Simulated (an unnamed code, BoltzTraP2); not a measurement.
# Strain and the band edges of NaTlF2 (invented, CuAu-ordered zincblende type)

What does a small strain do to the gap and valleys of NaTlF2 (invented, CuAu-ordered zincblende type)? The cell was relaxed beforehand at this level; its volume lies 12.6 % under that of the starting entry.

Main program and level: unnamed code; DFT LDA, scalar-relativistic, plane waves, PAW.

### 1. The starting structure

Symmetry: P-4m2, No. 115, tetragonal system. Conventional cell: a = 3.688 Å, b = 3.688 Å, c = 5.717 Å, α = 90.00°, β = 90.00°, γ = 90.00°. Na has 4 F at 2.17 Å nearest. Tl has 4 F at 2.52 Å nearest. F has 2 Na at 2.17 Å and 2 Tl at 2.52 Å nearest. Farther neighbours and most contacts between anions are not listed.

### 2. Tight relaxation

The runs that follow take small differences, which need a base closer to rest than an ordinary relaxation gives.

Input file input.yaml:

```yaml
crystal:
  lattice:
    - [3.6882508104, 0.0, 0.0]
    - [0.0, 3.6882508104, 0.0]
    - [0.0, 0.0, 5.7170091908]
  atoms:
    - { symbol: Na, position: [0.0, 0.0, 0.0] }
    - { symbol: Tl, position: [0.5, 0.5, 0.5] }
    - { symbol: F, position: [0.0, 0.5, 0.2007173568] }
    - { symbol: F, position: [0.5, 0.0, 0.7992826432] }
kpoints:
  mp_grid: { grid: [8, 8, 6] }
hamiltonian:
  xc: lda
scf:
  occupations: { method: fixed }
output:
  forces: true
  stress: true
  eigenvalues: true
relax:
  adjacent_minimum: "off"
  f_tol: 0.001
  max_steps: 60
  cell: { stress_tol: 0.01 }
```

Started as:

```
> dft run input.yaml --threads 2 --pin off --max-ram 5120MiB --backend cpu --events-out ev --progress --plain --runs-dir out
```

Numbers of over 12 decimals in the logs are rounded to 6 here.

Log:

```text
Engine: dft, aarch64-unknown-linux-gnu
Pseudopotentials: kind: paw
Pseudopotential: Na, paw, valence charge 9, recommended cutoff 420 eV (normal), Na.paw
Pseudopotential: Tl, paw, valence charge 13, recommended cutoff 420 eV (normal), Tl.paw
Pseudopotential: F, paw, valence charge 7, recommended cutoff 420 eV (normal), F.paw
Functional definition: SPW92
  exchange = slater_x
  correlation = pw_c
[...]
F+E_penalty+E_count = -14203.32517778 eV   max|allowed force component| = 1.532e-4 eV/Å   (the final SCF, on the basis selected at the relaxed cell)
  cell:  # Å, volume = 77.6629 Å³
    - [3.672201, 0.0, 0]
    - [0.0, 3.672201, 0.0]
    - [0, 0.0, 5.759180]
  atoms:
    - { symbol: Na, position: [0, 0.0, 0] }
    - { symbol: Tl, position: [0.500000, 0.500000, 0.500000] }
    - { symbol: F, position: [0, 0.500000, 0.201350] }
    - { symbol: F, position: [0.500000, 0.0, 0.798650] }
[key lines of the parts left out:]
SCF converged after 6 iterations
Free energy (F): -14203.325178 eV
Fermi energy:    3.418788 eV
P = ⅓ Tr σ = -0.0018 GPa (-0.018 kbar)
```

The job ended after 32 s (2 threads of Arm Neoverse V2, shared host; peak memory 0.41 GiB; 63 s of CPU time).

Relaxation path:

```
step  energy less that of the first step (eV)  largest force component (eV/Å)  pressure (GPa)  volume (Å³)
   1                                   0.0000                          0.0028           -0.01        77.77
   2                                  -0.0001                          0.0009            0.00        77.75
   3                                  -0.0003                          0.0003            0.01        77.70
  4*                                  -0.0001                          0.0003            0.00        77.70
   5                                  -0.0002                          0.0002            0.00        77.68
  6*                                  -0.0001                          0.0001            0.00        77.68
   7                                  -0.0002                          0.0002            0.00        77.66
  8*                                   0.0000                          0.0002            0.00        77.66
```

Relaxation steps marked * repeat the geometry before them on a plane-wave basis chosen anew for their cell, so energy and pressure can jump there.

The run keeps the 8 symmetry operations that it works with, so distortions that break them were not tested.

```csv
"conventional cell, symmetrised",before,after,change
a (Å),3.688,3.672,-0.4 %
b (Å),3.688,3.672,-0.4 %
c (Å),5.717,5.759,+0.7 %
volume (Å³/atom),19.44,19.42,-0.1 %
```

Final coordinates:

```xyz
4
Lattice="3.6722 0.0000 0.0000 0.0000 3.6722 0.0000 0.0000 0.0000 5.7592" Properties=species:S:1:pos:R:3 pbc="T T T"
Na    0.0000    0.0000    0.0000
Tl    1.8361    1.8361    2.8796
F     0.0000    1.8361    1.1596
F     1.8361    0.0000    4.5996
```

Numbers from this step:

```yaml
free_energy: -14203.3252 eV
pressure: -0.001795 GPa
energy_per_atom: -3550.8313 eV
volume_per_atom: 19.42 Å³
vbm_k: -0.5, -0.5, -0.5
cbm_k: 0, -0.5, 0
gap_on_the_ground_state_mesh: 2.164 eV
direct_gap_on_the_ground_state_mesh: 2.987 eV
```

The cell shrank by 0.1 % in volume.

### 3. Curvature at the band edges

The curvature is taken from levels at small steps around each extremum, in 13 directions and at two step lengths.

Input file input.yaml:

```yaml
crystal:
  lattice:
    - [3.6722013374, 0.0, 0.0]
    - [0.0, 3.6722013374, 0.0]
    - [0.0, 0.0, 5.7591802613]
  atoms:
    - { symbol: Na, position: [0.0, 0.0, 0.0] }
    - { symbol: Tl, position: [0.5, 0.5, 0.5] }
    - { symbol: F, position: [0.0, 0.5, 0.201350438] }
    - { symbol: F, position: [0.5, 0.0, 0.798649562] }
kpoints:
  mp_grid: { grid: [8, 8, 6] }
hamiltonian:
  xc: lda
scf:
  occupations: { method: gaussian, width: 0.01 }
  n_extra_bands: 10
output:
  eigenvalues: true
  eigenstates:
    kpoints:
      - [0.0, -0.5, 0.0]
      - [0.004675592, -0.5, 0.0]
      - [0.0, -0.495324408, 0.0]
      - [0.0, -0.5, 0.007332816]
      - [0.003306143, -0.496693857, 0.0]
      - [0.003306143, -0.503306143, 0.0]
      - [0.003306143, -0.5, 0.005185084]
      - [0.003306143, -0.5, -0.005185084]
      [... 151 more points cut here ...]
checkpoint:
  read: start.run
  write: ck
  compress: false
  write_wavefunctions: false
  write_every: 100000
```

Log:

```text
[...]
Crystal: 4 atoms, lattice volume = 77.663 Å³
Basis set: ecut = 420 eV, 1515 PW (Γ)
Bands: 28, of which v1, the nominal top of the filled ones, is band 18 counted from 1 (17 counted from 0)
Symmetry: 8 space group operations
[...]
k-points: 60 of 384 (time reversal used)
[...]
--- Band table (eV; the first three rows and the last of 60) ---
  k-point 0: bands = [... 14 lower, 0.3171, 0.6660, 0.6660, 1.2143, 7.3274, 9.5534, 11.3189, 11.3189, ... 6 higher]
  k-point 1: bands = [... 14 lower, 0.3044, 0.6463, 0.6463, 1.4275, 6.8745, 10.1211, 11.3090, 11.3090, ... 6 higher]
  k-point 2: bands = [... 14 lower, 0.3543, 0.5979, 0.5979, 1.8139, 6.1867, 11.1760, 11.2893, 11.2893, ... 6 higher]
  k-point 59: bands = [... 14 lower, 0.0864, 0.0864, 0.2909, 3.4188, 6.9917, 6.9917, 10.6830, 10.8681, ... 6 higher]
[key lines of the parts left out:]
SCF converged after 2 iterations
Free energy (F): -14203.325178 eV
Fermi energy:    4.500602 eV
```

Run time: 15 s. Hardware: 2 threads; peak memory 0.41 GiB; 29 s of CPU time.

This step gave:

* gap: 2.164 eV
* least direct gap at the extrema: 2.987 eV

Principal masses from central differences at 0.008 and 0.03 1/Å; none where several bands meet, where no mass tensor could be fitted or where the gap at the point is too small for a parabola. Band extrema:

| band | point | k1 | k2 | k3 | valleys in the zone | degeneracy | E - E_VBM (eV) | direct gap there (eV) | m1 (m_e) | m2 (m_e) | m3 (m_e) | DOS mass of one valley (m_e) | conductivity mass (m_e) | non-parabolicity (1/eV) |
| --- | --- | --- | --- | --- | --- | --- | --- | --- | --- | --- | --- | --- | --- | --- |
| conduction | X | 0 | -0.5 | 0 | 2 | 1 | 2.164 | 2.987 | 0.294 | 1.48 | 2.67 | 1.05 | 0.674 | - |
| conduction | Z | 0 | 0 | -0.5 | 1 | 1 | 2.461 | 3.871 | 0.381 | 0.566 | 0.566 | 0.496 | 0.487 | - |
| valence | A | -0.5 | -0.5 | -0.5 | 1 | 1 | 0 | 3.573 | 0.823 | 0.823 | 4.12 | 1.41 | 1.12 | - |

The refined gap is 2.164 eV, within a few meV of the value on the ground-state mesh. Spin–orbit coupling is left out, and with these heavy atoms it can move the edges and change the masses.

### 4. Strained cell: uniform, +0.5 %

Uniform scaling of the cell gives the volume potentials and the stiffness against it.

The cell differs from the one that the last finished run ended in (a 3.672 → 3.691 Å, b 3.672 → 3.691 Å, c 5.759 → 5.788 Å).

Input file input.yaml:

```yaml
crystal:
  lattice:
    - [3.6905623441, 0.0, 0.0]
    - [0.0, 3.6905623441, 0.0]
    - [0.0, 0.0, 5.7879761626]
  atoms:
    - { symbol: Na, position: [0.0, 0.0, 0.0] }
    - { symbol: Tl, position: [0.5, 0.5, 0.5] }
    - { symbol: F, position: [0.0, 0.5, 0.201350438] }
    - { symbol: F, position: [0.5, 0.0, 0.798649562] }
kpoints:
  mp_grid: { grid: [6, 6, 4] }
hamiltonian:
  xc: lda
scf:
  occupations: { method: gaussian, width: 0.01 }
  n_extra_bands: 7
output:
  forces: true
  stress: true
  eigenvalues: true
  eigenstates:
    kpoints: [[0.0, 0.5, 0.0], [0.5, 0.0, 0.0], [0.0, 0.0, 0.5], [0.5, 0.5, 0.5]]
  write_potential: true
  volumetric_format: npy
relax:
  adjacent_minimum: "off"
  f_tol: 0.002
  max_steps: 30
```

Log:

```text
[...]
k-point 29: bands = [... 14 lower, -0.0112, -0.0112, 0.1873, 3.2367, 6.8450, 6.8450, 10.5259, 10.6593, ... 3 higher]
--- Relaxed structure (3 steps of the walk, 3 accepted, 0 SCFs on fresh bases) ---
  F+E_penalty+E_count = -14203.32303239 eV   max|allowed force component| = 1.264e-5 eV/Å
  atoms:
    - { symbol: Na, position: [0, 0.0, 0] }
    - { symbol: Tl, position: [0.5, 0.5, 0.5] }
    - { symbol: F, position: [0, 0.5, 0.202105] }
    - { symbol: F, position: [0.5, 0.0, 0.797895] }
[key lines of the parts left out:]
SCF converged after 5 iterations
Free energy (F): -14203.323032 eV
Fermi energy:    4.346625 eV
P = ⅓ Tr σ = -0.5219 GPa (-5.219 kbar)
```

It took 6.9 s on 2 threads; peak memory 0.38 GiB.

No atom moved by 0.005 Å in the relaxation.

From the run's Fermi level; bands 1 to 18 are filled. Levels at the listed points:

```
 k1   k2   k3  band 16 (eV)  band 17 (eV)  band 18 (eV)  band 19 (eV)  band 20 (eV)  band 21 (eV)
  0  0.5    0         -3.96        -3.885        -1.908          1.11         4.808         6.823
0.5    0    0         -3.96        -3.885        -1.908          1.11         4.808         6.823
  0    0  0.5        -3.889        -3.889        -2.475         1.389         6.724         6.724
0.5  0.5  0.5        -4.358        -4.159         -1.11         2.498         2.498         6.179
```

The pressure is -0.52 GPa.

### 5. Strained cell: uniform, -0.5 %

The same strain reversed: the difference of the two runs gives the linear term.

The cell differs from the one that the last finished run ended in (a 3.691 → 3.654 Å, b 3.691 → 3.654 Å, c 5.788 → 5.730 Å).

Changes to input.yaml since step 4:

```diff
@@ -2,5 +2,5 @@
   lattice:
-    - [3.6905623441, 0.0, 0.0]
-    - [0.0, 3.6905623441, 0.0]
-    - [0.0, 0.0, 5.7879761626]
+    - [3.6538403308, 0.0, 0.0]
+    - [0.0, 3.6538403308, 0.0]
+    - [0.0, 0.0, 5.73038436]
   atoms:
```

Log:

```text
[...]
Crystal: 4 atoms, lattice volume = 76.504 Å³
Basis set: ecut = 420 eV, 1491 PW (Γ)
Bands: 25, of which v1, the nominal top of the filled ones, is band 18 counted from 1 (17 counted from 0)
Symmetry: 8 space group operations
[...]
k-points: 30 of 144 (time reversal used)
[...]
k-point 29: bands = [... 14 lower, 0.1863, 0.1863, 0.3977, 3.6060, 7.1419, 7.1419, 10.8438, 11.0822, ... 3 higher]
--- Relaxed structure (3 steps of the walk, 3 accepted, 0 SCFs on fresh bases) ---
  F+E_penalty+E_count = -14203.32281770 eV   max|allowed force component| = 6.534e-5 eV/Å
  atoms:
    - { symbol: Na, position: [0, 0.0, 0.0] }
    - { symbol: Tl, position: [0.5, 0.5, 0.5] }
    - { symbol: F, position: [0, 0.5, 0.200586] }
    - { symbol: F, position: [0.5, 0.0, 0.799414] }
[key lines of the parts left out:]
SCF converged after 5 iterations
Free energy (F): -14203.322818 eV
Fermi energy:    4.658530 eV
P = ⅓ Tr σ = 0.5721 GPa (5.721 kbar)
```

The job ended after 6.9 s (2 threads; peak memory 0.37 GiB; 13 s of CPU time).

Hardly anything moved in the relaxation; the energy changed by under 0.2 meV an atom.

A gap read on the k-mesh alone can miss the band edges.

From the run's Fermi level; bands 1 to 18 are filled. Levels at the listed points:

```csv
k1,k2,k3,band 16 (eV),band 17 (eV),band 18 (eV),band 19 (eV),band 20 (eV),band 21 (eV)
0,0.5,0,-4.062,-3.983,-1.904,1.053,4.864,6.925
0.5,0,0,-4.062,-3.983,-1.904,1.053,4.864,6.925
0,0,0.5,-3.986,-3.986,-2.509,1.369,6.834,6.834
0.5,0.5,0.5,-4.472,-4.261,-1.053,2.483,2.483,6.185
```

The pressure is 0.57 GPa.

### 6. Strained cell: along x, +0.5 %

A stretch along x gives the potentials and stresses for that axis.

The cell differs from the one that the last finished run ended in (a 3.654 → 3.691 Å, b 3.654 → 3.672 Å, c 5.730 → 5.759 Å).

Changes to input.yaml since step 5:

```diff
@@ -2,5 +2,5 @@
   lattice:
-    - [3.6538403308, 0.0, 0.0]
-    - [0.0, 3.6538403308, 0.0]
-    - [0.0, 0.0, 5.73038436]
+    - [3.6905623441, 0.0, 0.0]
+    - [0.0, 3.6722013374, 0.0]
+    - [0.0, 0.0, 5.7591802613]
   atoms:
```

Log:

```text
[...]
Crystal: 4 atoms, lattice volume = 78.051 Å³
Basis set: ecut = 420 eV, 1531 PW (Γ)
Bands: 25, of which v1, the nominal top of the filled ones, is band 18 counted from 1 (17 counted from 0)
Symmetry: 4 space group operations
[...]
k-points: 48 of 144 (time reversal used)
[...]
--- Relaxed structure (3 steps of the walk, 3 accepted, 0 SCFs on fresh bases) ---
  F+E_penalty+E_count = -14203.32466882 eV   max|allowed force component| = 1.298e-3 eV/Å
  atoms:
    - { symbol: Na, position: [-1.101456907808916e-19, 0.0, -0.000423836] }
    - { symbol: Tl, position: [0.5, 0.5, 0.499487] }
    - { symbol: F, position: [1.6041267155489008e-19, 0.5, 0.201968] }
    - { symbol: F, position: [0.5, 0.0, 0.798969] }
[key lines of the parts left out:]
SCF converged after 6 iterations
Free energy (F): -14203.324669 eV
Fermi energy:    4.450237 eV
P = ⅓ Tr σ = -0.1647 GPa (-1.647 kbar)
```

The job ended after 13 s (2 threads; peak memory 0.4 GiB).

Hardly anything moved in the relaxation; the energy changed by under 0.2 meV an atom.

From the run's Fermi level; bands 1 to 18 are filled. Levels at the listed points:

```csv
k1,k2,k3,band 16 (eV),band 17 (eV),band 18 (eV),band 19 (eV),band 20 (eV),band 21 (eV)
0,0.5,0,-4,-3.927,-1.902,1.092,4.826,6.865
0.5,0,0,-3.995,-3.915,-1.909,1.1,4.823,6.86
0,0,0.5,-3.931,-3.918,-2.484,1.381,6.706,6.798
0.5,0.5,0.5,-4.396,-4.194,-1.092,2.474,2.523,6.176
```

### 7. Strained cell: along x, -0.5 %

The opposite sign, so that central differences cancel the even orders.

The cell differs from the one that the last finished run ended in (a 3.691 → 3.654 Å).

Changes to input.yaml since step 6:

```diff
@@ -2,3 +2,3 @@
   lattice:
-    - [3.6905623441, 0.0, 0.0]
+    - [3.6538403308, 0.0, 0.0]
     - [0.0, 3.6722013374, 0.0]
```

Log:

```text
[...]
Crystal: 4 atoms, lattice volume = 77.275 Å³
Basis set: ecut = 420 eV, 1503 PW (Γ)
Bands: 25, of which v1, the nominal top of the filled ones, is band 18 counted from 1 (17 counted from 0)
Symmetry: 4 space group operations
[...]
k-points: 48 of 144 (time reversal used)
[...]
k-point 47: bands = [... 14 lower, 0.1192, 0.1222, 0.3267, 3.4799, 7.0099, 7.0600, 10.7400, 10.9490, ... 3 higher]
--- Relaxed structure (3 steps of the walk, 3 accepted, 0 SCFs on fresh bases) ---
  F+E_penalty+E_count = -14203.32470604 eV   max|allowed force component| = 1.370e-3 eV/Å
  atoms:
    - { symbol: Na, position: [0, 0, 0.000456501] }
    - { symbol: Tl, position: [0.5, 0.500000, 0.500513] }
    - { symbol: F, position: [0, 0.500000, 0.200695] }
    - { symbol: F, position: [0.5, 0, 0.798336] }
[key lines of the parts left out:]
SCF converged after 6 iterations
Free energy (F): -14203.324706 eV
Fermi energy:    4.547146 eV
P = ⅓ Tr σ = 0.1767 GPa (1.767 kbar)
```

Run time: 12 s. Hardware: 2 threads; peak memory 0.4 GiB.

No atom moved by 0.005 Å in the relaxation.

From the run's Fermi level; bands 1 to 18 are filled. Levels at the listed points:

```
 k1   k2   k3  band 16 (eV)  band 17 (eV)  band 18 (eV)  band 19 (eV)  band 20 (eV)  band 21 (eV)
  0  0.5    0        -4.017        -3.934        -1.905         1.076         4.851         6.886
0.5    0    0        -4.022        -3.947        -1.898         1.067         4.854         6.892
  0    0  0.5        -3.951        -3.938        -2.495         1.382         6.764         6.858
0.5  0.5  0.5        -4.425        -4.221        -1.067         2.463         2.513         6.193
```

### 8. Strained cell: along z, +0.5 %

A stretch along z gives the potentials and stresses for that axis.

The cell differs from the one that the last finished run ended in (a 3.654 → 3.672 Å, c 5.759 → 5.788 Å).

Changes to input.yaml since step 7:

```diff
@@ -2,5 +2,5 @@
   lattice:
-    - [3.6538403308, 0.0, 0.0]
+    - [3.6722013374, 0.0, 0.0]
     - [0.0, 3.6722013374, 0.0]
-    - [0.0, 0.0, 5.7591802613]
+    - [0.0, 0.0, 5.7879761626]
   atoms:
```

Log:

```text
[...]
Crystal: 4 atoms, lattice volume = 78.051 Å³
Basis set: ecut = 420 eV, 1547 PW (Γ)
Bands: 25, of which v1, the nominal top of the filled ones, is band 18 counted from 1 (17 counted from 0)
Symmetry: 8 space group operations
[...]
k-points: 30 of 144 (time reversal used)
[...]
k-point 29: bands = [... 14 lower, 0.0553, 0.0553, 0.2562, 3.3573, 6.9312, 6.9312, 10.6388, 10.8181, ... 3 higher]
--- Relaxed structure (3 steps of the walk, 3 accepted, 0 SCFs on fresh bases) ---
  F+E_penalty+E_count = -14203.32468171 eV   max|allowed force component| = 3.467e-6 eV/Å
  atoms:
    - { symbol: Na, position: [0, 0.0, 0.0] }
    - { symbol: Tl, position: [0.5, 0.5, 0.5] }
    - { symbol: F, position: [0, 0.5, 0.201847] }
    - { symbol: F, position: [0.5, 0.0, 0.798153] }
[key lines of the parts left out:]
SCF converged after 5 iterations
Free energy (F): -14203.324682 eV
Fermi energy:    4.443438 eV
P = ⅓ Tr σ = -0.1958 GPa (-1.958 kbar)
```

Wall time 6.9 s (2 threads); peak memory 0.37 GiB; 13 s of CPU time.

From the run's Fermi level; bands 1 to 18 are filled. Levels at the listed points:

```
 k1   k2   k3  band 16 (eV)  band 17 (eV)  band 18 (eV)  band 19 (eV)  band 20 (eV)  band 21 (eV)
  0  0.5    0        -3.983        -3.906        -1.904         1.086         4.836         6.847
0.5    0    0        -3.983        -3.906        -1.904         1.086         4.836         6.847
  0    0  0.5        -3.911        -3.911        -2.487         1.387         6.783         6.783
0.5  0.5  0.5        -4.388        -4.187        -1.086         2.488         2.488         6.195
```

[end of part 1 of 2]

[Launcher and loader lines and one remark on files are left out of these logs.]

[Logs are printed without paths, hosts, clocks, repeated set-up lines and the standing remarks that a program may print on its own settings, such as how far it seeks lower states.]

[Hosts, paths, dates, database ids (printed as entryN), source tags and the programs' standing remarks are cut or masked in the printed files.]
